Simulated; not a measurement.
## GeF2 monolayer (1T): optical mode 6 A2u to Bu against strain, fitted and tested on a withheld row

System: GeF2 monolayer (1T), 1 Ge and 2 F in the cell.

Method: DFT PBE, scalar-relativistic, plane waves, PAW; PAW set soft_1. Settings shared by all rows: cutoff 420 eV, 9×9×1 k-mesh. The width is clamped, so the contraction across the strain that a free sheet shows is left out. These are harmonic frequencies at zero temperature: anharmonic shifts, linewidths and thermal expansion are left out. The starting cell was built on a prototype and not taken from a measurement. Only the zone centre was solved, so an instability at another wavevector cannot show here. In a sheet the LO-TO splitting vanishes at the zone centre, so no such term is missing here.

Optical modes are counted from below at rest and tracked from member to member by their patterns, and modes that stay within 0.3 cm⁻¹ of each other stand once; imaginary frequencies occur in the series; the cell is clamped and the atoms are relaxed.

Computed values, one withheld:

```
strain (%)  optical mode 6 A2u to Bu (cm⁻¹)
        -3                           299.12
        -2                           293.94
        -1                           288.87
         0                                ?
         1                           279.14
         2                           274.51
         3                           270.05
         4                           265.78
         5                           261.71
```

Q: Fit the rows given and predict the optical mode 6 A2u to Bu at strain = 0 %.

**Law.** A mode that keeps its pattern shifts smoothly with strain, linearly at first; a cubic holds the slope and its change. In symbols, ω = c0 + c1 x + c2 x² + c3 x³, x in %, with optical mode 6 A2u to Bu in cm⁻¹.

**Fit.** Least squares on 8 rows gives c0 = 283.934, c1 = -4.8668, c2 = 0.072421 and c3 = 0.0024022.

```
strain (%)  computed      fit  computed − fit
        -3    299.12  299.121          -0.001
        -2    293.94  293.938           0.002
        -1    288.87  288.871          -0.001
         1    279.14  279.142          -0.002
         2    274.51  274.509           0.001
         3    270.05  270.050           0.000
         4    265.78  265.779           0.001
         5    261.71  261.711          -0.001
```

At zero strain the mode shifts by -4.87 cm⁻¹, or -1.71 %, for each percent of strain.

**Prediction.** At strain = 0 % the law predicts 283.934 cm⁻¹. The computed value is 283.93 cm⁻¹, within one unit of its last digit of the prediction. The row lies between fitted rows, so this is an interpolation. The miss is of the size of the rounding of the printed values.

Measured cost of this study's runs, whether or not they are used above (PBE, GeF2, 3 atoms, k-mesh 9×9×1, cutoff 420 eV), all on 4 threads of Arm Neoverse V1, shared host:

| run | runs | wall time |
| --- | --- | --- |
| cell relaxation | 3 | 3 to 13 s each |
| DFPT phonons | 9 | 28 to 43 s each |
| relaxation of atoms | 8 | 6.8 to 9.3 s each |

[Logs are printed without paths, hosts, clocks, repeated set-up lines and the standing remarks that a program may print on its own settings, such as how far it seeks lower states.]

[Hosts, paths, dates, database ids (printed as entryN), source tags and the programs' standing remarks are cut or masked in the printed files.]
